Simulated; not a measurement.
# A thicker film of ZnO (10-10) from four thinner ones

In a field along its normal an insulating film takes a dipole p. Written as a length, p/(ε₀AE), it should grow by 1 − 1/ε for each ångström added.

How it was computed: unnamed code, plane waves with PAW datasets (the program's set soft_2), PBEsol; wurtzite films relaxed at a bulk in-plane lattice constant near the measured one, then held in weak fields of both signs with a dipole correction (A is the cell's area, E the outer field).

| run | distance between the outer atoms (Å) | p/(ε₀AE) (Å) |
| --- | --- | --- |
| 3 units | 6.505 | 6.752 |
| 4 units | 9.277 | 9.019 |
| 5 units | 12.059 | 11.281 |
| 6 units | 14.843 | 13.547 |
| 8 units | 20.419 | ? |

**Question.** What value belongs in the row marked “?”, and how far can the other rows tell?

A least-squares line through the 4 rows shown has slope 0.8148 and intercept 1.4550; no row lies more than 0.005 Å off it. That slope means ε = 1/(1 − 0.8148) = 5.40. At 20.419 it gives 0.8148 × 20.419 + 1.4550 = 18.092 Å, beyond the rows fitted. Rounding and scatter of the rows alone allow about ±0.012 Å there.

The run itself gives 18.091 Å: a miss of −0.001 Å, or 0.0 % of the value. The length is met to within 1 %, though ε is more sensitive than the length: the two thickest films give ε = 5.40.

**Limits.** This is the electronic response alone. A unit is one step of the cut along the normal (a plane, a pair of planes or a cell), and the layers relax along it, away from their bulk spacing where the functional's lattice constant differs from the one held.

Measured cost of this study's runs, whether or not they are used above (PBEsol, ZnO, k-mesh 8×6×1, cutoff 420 eV), all on 16 threads of Arm Neoverse V2, shared host:

| run | atoms | runs | wall time |
| --- | --- | --- | --- |
| relaxation of atoms | 12 | 3 | 14 to 30 s each |
| SCF | 12 | 3 | 5.3 to 5.9 s each |
| relaxation of atoms | 16 | 1 | 47 s |
| SCF | 16 | 3 | 8.6 to 10 s each |
| relaxation of atoms | 20 | 3 | 35 to 67 s each |
| SCF | 20 | 3 | 14 to 16 s each |
| relaxation of atoms | 24 | 3 | 51 to 88 s each |
| SCF | 24 | 3 | 19 to 23 s each |
| relaxation of atoms | 32 | 1 | 2.5 min |
| SCF and DOS | 32 | 1 | 35 s |
| SCF | 32 | 2 | 40 s each |
